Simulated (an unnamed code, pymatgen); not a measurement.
# Indexing a powder pattern

A single-phase powder gives the lines below with neutrons of λ = 1.622 Å. Its formula is CoBiS3.

The pattern is calculated, not measured: kinematic powder neutron diffraction, constant wavelength, bound coherent scattering lengths of natural elements, Lorentz factor 1/(sin² θ cos θ), nuclear scattering alone (pymatgen; no thermal factor). In this Laue class inequivalent planes fall at the same angle; a line is named by one strong member, which may differ between radiations. Listed are lines of intensity 0.5 or more between 10° and 80°.

```csv
2θ (°),I
20.673,10.1
29.392,33.7
29.406,33.7
36.196,24.3
36.218,72.7
42.060,100.0
47.299,4.3
47.317,4.3
52.124,12.1
52.149,24.2
52.157,12.1
60.980,54.2
61.010,54.1
65.105,1.3
65.134,2.6
65.148,2.6
69.128,15.8
69.149,15.8
73.015,23.5
73.042,46.9
73.056,23.5
76.819,13.2
76.873,39.7
```

**Task.** Index the lines, give the cell and say what the absences tell of the space group.

The lines index on hexagonal axes, where 1/d² = 4(h² + hk + k²)/(3a²) + l²/c². Least squares over the listed lines gives 4/(3a²) = 0.032647 and 1/c² = 0.016302 Å⁻².

```
2θ (°)  1/d² obs  hkl  1/d² calc
20.673   0.04895  101    0.04895
29.392   0.09785  012    0.09785
29.406   0.09794  110    0.09794
36.196   0.14672  003    0.14671
36.218   0.14689  021    0.14689
42.060   0.19579  202    0.19579
47.299   0.24465  113    0.24465
47.317   0.24483  211    0.24483
52.124   0.29347  104    0.29347
52.149   0.29373  122    0.29373
52.157   0.29382  300    0.29382
60.980   0.39142  024    0.39141
61.010   0.39176  220    0.39176
65.105   0.44019  015    0.44019
65.134   0.44054  303    0.44054
65.148   0.44071  131    0.44071
69.128   0.48936  214    0.48935
69.149   0.48962  312    0.48961
```

(The table shows the first 18 lines; the rest index alike.) Cell: a = 6.3907 Å, c = 7.8322 Å; volume 277.0 Å³.

All indices obey -h+k+l=3n, so the lattice is rhombohedrally centred (R). The space group sets no further condition on zones or rows. Absences alone leave R3, R-3, R32, R3m and R-3m; intensities must choose among them.

In the model, 3 formula units of CoBiS3 fill the cell, 18.5 Å³ a site, density 6.55 g/cm³.

The structure behind the pattern is CoBiS₃ in R-3m (no. 166):

```csv
site,atom,x,y,z
3a,Bi,0,0,0
3b,Co,1/3,2/3,1/6
9e,S,1/6,1/3,1/3
```

A made-up structure: cell and coordinates come from a PBE relaxation of a made-up starting structure.

Measured cost of the runs behind these results (CoBiS3), all on 4 threads of Arm Neoverse V2, shared host:

| program | run | level | atoms | k-mesh | cutoff | wall time |
| --- | --- | --- | --- | --- | --- | --- |
| pymatgen | neutron powder pattern | – | – | – | – | 1.3 s |
| unnamed code | cell relaxation | PBE, spin-polarised | 5 | 6×6×6 | 420 eV | 21 s |

[Logs are printed without paths, hosts, clocks, repeated set-up lines and the standing remarks that a program may print on its own settings, such as how far it seeks lower states.]

[A formula made up here can match a known compound.]
